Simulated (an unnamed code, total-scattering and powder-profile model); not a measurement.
## A powder scan of MoS

Simulated profile: kinematic lines, pseudo-Voigt shape with a Gaussian part from the instrument and a Lorentzian part 0.9λ/(D cos θ) + 4ε tan θ from the sample; no absorption or asymmetry.

Set-up: Cu Kα1+Kα2 X-rays, λ = 1.5406 Å (Kα1); 5° to 65° in steps of 0.02°; instrument width H² = U tan²θ + V tan θ + W with U = 0.0124, V = -0.00332, W = 0.00493 deg²; strongest peak 3000 counts, Poisson noise, background 5 % of it at low angle. The phase is pure MoS. A made-up structure: cell and coordinates come from a PBE relaxation of a made-up starting structure. Peaks picked from the smoothed scan:

```tsv
2θ (°)	height	FWHM (°)
18.447	16.1	0.262
23.948	73.8	0.265
28.898	41.2	0.279
34.520	59.4	0.293
36.679	100.0	0.332
37.363	92.7	0.266
37.883	89.7	0.221
41.382	3.9	0.286
43.848	7.5	0.309
46.025	43.4	0.227
46.626	68.4	0.364
47.920	11.5	0.288
52.703	15.1	0.195
53.374	48.1	0.718
55.278	17.2	0.338
57.456	3.8	0.409
59.902	17.3	0.385
61.208	4.5	0.373
62.283	2.9	0.352
```

Picked widths are read at half the prominence, so those of peaks with close neighbours or at the end of the range are artefacts. Each line has a Kα2 partner, which isn't picked apart here.

**Task.** Index the well-separated peaks and refine the cell.

On orthorhombic axes (1/d² = h²/a² + k²/b² + l²/c²) the peaks free of neighbours at other d are 18.447° = 200, 23.948° = 101, 28.898° = 201, 34.520° = 210, 36.679° = 011, 41.382° = 211, 43.848° = 401, 47.920° = 410, 55.278° = 112, 59.902° = 020, 61.208° = 511. Least squares on the picked positions gives a = 9.6170 Å, b = 3.0854 Å, c = 4.0245 Å, r.m.s. 0.0162° in 2θ. The other picked peaks are weak, overlap or lie at the end of the range, and are left out of the fit. Where Kα1 and Kα2 aren't resolved the maximum lies above the Kα1 position, which biases the cell low.

The simulation used a = 9.6242 Å, b = 3.0861 Å, c = 4.0281 Å in Pnma, with crystallites of 40 nm and microstrain 0.0005; 25 lines above 0.2 % of the strongest lie in the range and 19 maxima were picked. The fitted edges miss the true ones by up to 0.0072 Å.

In the true structure no condition holds for general hkl: the lattice is primitive. Further conditions: 0kl: k+l=2n; hk0: h=2n (conditions on zones mark glide planes, those on rows screw axes). Absences alone leave Pn2_1a and Pnma; intensities must choose among them.

The run (unnamed code, cell relaxation, PBE, MoS, 8 atoms, k-mesh 3×7×7, cutoff 420 eV) took 51 s on 4 threads of Arm Neoverse V1, shared host.

[Logs are printed without paths, hosts, clocks, repeated set-up lines and the standing remarks that a program may print on its own settings, such as how far it seeks lower states.]

[A formula made up here can match a known compound.]
